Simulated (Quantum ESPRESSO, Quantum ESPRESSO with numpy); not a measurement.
# GeBr2 (invented, CdI2 type): deformation potentials from strained cells, part 3 of 3

Wanted: volume and shear deformation potentials of GeBr2 (invented, CdI2 type), with elastic constants from the same runs. The cell was relaxed beforehand at this level; its volume lies 1.1 % over that of the starting entry.

Quantum ESPRESSO 7.5; DFT LDA, scalar-relativistic, plane waves, PseudoDojo norm-conserving pseudopotentials.

So far. Step 2 (Ground state): At this level the gap is 1.85 eV on the k-mesh of the self-consistent run, which can miss the band edges. Step 3 (Curvature at the band edges): The refined gap is 1.853 eV, within a few meV of the value on the ground-state mesh.

### Step 15. Strained cell: along z, -1 %

File bands.in:

```
&CONTROL
  verbosity = 'high'
  calculation   = 'bands'
  prefix        = 'x'
  outdir        = './tmp'
  pseudo_dir    = './pseudo'
/
&SYSTEM
  nbnd = 20
  ibrav       = 0
  nat         = 3
  ntyp        = 2
  ecutwfc     = 78.0
  occupations = 'fixed'
/
&ELECTRONS
  diago_full_acc = .true.
  diago_thr_init = 1.0d-9
  conv_thr         = 1.0d-10
  mixing_beta      = 0.7
  electron_maxstep = 100
/
ATOMIC_SPECIES
 Ge     72.6300  Ge.upf
 Br     79.9040  Br.upf
CELL_PARAMETERS angstrom
     3.915731588    0.000000000    0.000000000
    -1.957865794    3.391123029    0.000000000
     0.000000000    0.000000000    6.051743416
ATOMIC_POSITIONS crystal
 Ge     0.000000000   0.000000000   0.000000000
 Br     0.333333333   0.666666667   0.263543083
 Br     0.666666667   0.333333333   0.736456917
K_POINTS crystal
 5
   0.000000000  0.000000000  0.500000000 1
  -0.213278867  0.213278867  0.155357347 1
   0.000000000 -0.213278867  0.155357347 1
  -0.213278867  0.000000000 -0.155357347 1
   0.000000000  0.000000000  0.500000000 1
```

Command:

```console
OMP_NUM_THREADS=1 mpirun -n 4 pw.x -nk 4 -in bands.in > bands.out
```

The program printed:

```text
[banner, memory and clock lines left out]
Program PWSCF v.7.5

     Atomic positions and unit cell read from directory:
     ./tmp/x.save/

     Message from routine setup:
     using ibrav=0 with symmetry is DISCOURAGED, use correct ibrav instead

     G-vector sticks info

     bravais-lattice index     =            0
     lattice parameter (alat)  =       7.3997  a.u.
     unit-cell volume          =     542.2925 (a.u.)^3
     number of atoms/cell      =            3
     number of atomic types    =            2
     number of electrons       =        28.00
[...]
8.3852  11.1942  13.1323  13.8978

          k = 0.0000-0.2463 0.1005 (  6318 PWs)   bands (ev):

[...]
8.3852  11.1942  13.1323  13.8978

          k =-0.2133-0.1231-0.1005 (  6318 PWs)   bands (ev):

[...]
8.3852  11.1942  13.1323  13.8978

     [... levels at further points cut ...]
          k = 0.0000 0.0000 0.3235 (  6368 PWs)   bands (ev):

   -19.4425 -19.4425 -19.4403 -19.4376 -19.4376 -10.2414  -9.9193  -2.2095
     1.8295   2.9268   2.9268   3.2522   3.2522   4.8494   6.6616   7.9762
     7.9762  12.0218  13.1196  13.1196

     XML data file, pseudopotentials, collected wavefunctions
```

Run time: 2.7 s. Hardware: 4 MPI ranks of Arm Neoverse V2, shared host; peak memory 0.15 GiB; 10 s of CPU time.

From the highest filled level of the list; bands 1 to 14 are filled. Levels at the listed points:

| k1 | k2 | k3 | band 12 (eV) | band 13 (eV) | band 14 (eV) | band 15 (eV) | band 16 (eV) | band 17 (eV) |
| --- | --- | --- | --- | --- | --- | --- | --- | --- |
| 0 | 0 | 0.5 | -1.597 | -1.597 | 0 | 1.812 | 3.127 | 3.127 |
| -0.2133 | 0.2133 | 0.1554 | -1.497 | -1.413 | -0.0652 | 2.418 | 3.524 | 3.536 |
| 0 | -0.2133 | 0.1554 | -1.497 | -1.413 | -0.0652 | 2.418 | 3.524 | 3.536 |
| -0.2133 | 0 | -0.1554 | -1.497 | -1.413 | -0.0652 | 2.418 | 3.524 | 3.536 |
| 0 | 0 | 0.5 | -1.597 | -1.597 | 0 | 1.812 | 3.127 | 3.127 |

### Step 16. Deformation potentials

Levels of different cells share no zero. Differences between bands need none; single edges are taken against the potential at the nuclei and a deep semicore band.

This step: DFT LDA, scalar-relativistic, plane waves, PseudoDojo norm-conserving pseudopotentials (Quantum ESPRESSO with numpy post-processing).

This step gave:

```yaml
modulus_for_uniform_scaling_voigt: 23.4 GPa
conduction_volume_potential: -1.678 eV, from the deepest semicore band
valence_volume_potential: -4.215 eV, from the deepest semicore band
longitudinal_constants: 51.2, 51.2, 27 GPa, along x, y and z of the run's Cartesian frame, ions relaxed
effective_acoustic_potentials: 2.43, 4.08 eV, electrons and holes, as the scattering model takes them: the volume part, with a shear part where a uniaxial potential or b and d were obtained; below cubic symmetry the r.m.s. over the strain directions that were run, each counted once
bulk_modulus: 21 GPa
volume_deformation_potential_of_the_gap: 2.538 eV, dE_gap/dlnV
pressure_coefficient_of_the_gap: -147.3 meV/GPa
```

Central differences at +-0.01; hydro per unit volume strain; mean over a degenerate set; potential at the nuclei: smooth potential under a Gaussian of 0.2 Å, mean over atoms; neither reference gives absolute potentials. Deformation, by row:

| strain | band | point | kx (Å⁻¹) | ky (Å⁻¹) | kz (Å⁻¹) | dE/d(strain), from the electrostatic potential at the nuclei (eV) | the same from the deepest semicore band (eV) | lowest branch less the mean (eV) | highest branch less the mean (eV) |
| --- | --- | --- | --- | --- | --- | --- | --- | --- | --- |
| hydro | conduction | A | 0 | 0 | -0.514 | -2.805 | -1.678 | - | - |
| hydro | conduction | (0,0.21,-0.16) | -0.342 | 0.198 | 0.16 | -1.837 | -0.709 | - | - |
| hydro | valence | A | 0 | 0 | -0.514 | -5.343 | -4.215 | - | - |
| xx | conduction | A | 0 | 0 | -0.514 | -4.503 | -3.206 | - | - |
| xx | conduction | (0,0.21,-0.16) | -0.342 | 0.198 | 0.16 | -1.232 | 0.064 | - | - |
| xx | conduction | (0,0.21,-0.16) | 0 | -0.395 | 0.16 | -5.641 | -4.345 | - | - |
| xx | valence | A | 0 | 0 | -0.514 | -6.361 | -5.064 | - | - |
| zz | conduction | A | 0 | 0 | -0.514 | 0.533 | 1.223 | - | - |
| zz | conduction | (0,0.21,-0.16) | -0.342 | 0.198 | 0.16 | -0.067 | 0.624 | - | - |
| zz | valence | A | 0 | 0 | -0.514 | -3.463 | -2.772 | - | - |

One per cent more volume, by uniform scaling, moves the gap of 1.85 eV by +25 meV.

### Step 17. What came out

```json
{
 "modulus for uniform scaling (Voigt)": "23.4 GPa",
 "conduction volume potential": "-1.678 eV, from the deepest semicore band",
 "valence volume potential": "-4.215 eV, from the deepest semicore band",
 "longitudinal constants": "51.2, 51.2, 27 GPa, along x, y and z of the run's Cartesian frame, ions relaxed",
 "effective acoustic potentials": "2.43, 4.08 eV, electrons and holes, as the scattering model takes them: the volume part, with a shear part where a uniaxial potential or b and d were obtained; below cubic symmetry the r.m.s. over the strain directions that were run, each counted once",
 "bulk modulus": "21 GPa",
 "volume deformation potential of the gap": "2.538 eV, dE_gap/dlnV",
 "pressure coefficient of the gap": "-147.3 meV/GPa"
}
```

What this shows: The gap changes by 2.54 eV per unit of uniform volume strain, and by -147 meV per GPa of hydrostatic pressure. Uniform shrinking of the cell narrows the gap. Pressure strains the axes unevenly, so the pressure coefficient follows from the strain along each axis and is not the volume potential over the bulk modulus. Differences between bands need no reference. Shifts of a single edge depend on the reference, and neither one used here is absolute. Spin–orbit coupling is left out, which can shift and split bands of the heavier elements. The structure was built on a prototype and is not known to exist; its stability against other structures was not tested. If the crystal is layered, the relaxed spacing and all that follows from it lack the dispersion forces that bind the layers. Below cubic symmetry pressure strains the axes unequally, so the pressure coefficient is built from the potentials along the axes and differs from −a/B.

[Launcher and loader lines and one remark on files are left out of these logs.]

[Logs are printed without paths, hosts, clocks, repeated set-up lines and the standing remarks that a program may print on its own settings, such as how far it seeks lower states.]

[Hosts, paths, dates, database ids (printed as entryN), source tags and the programs' standing remarks are cut or masked in the printed files.]
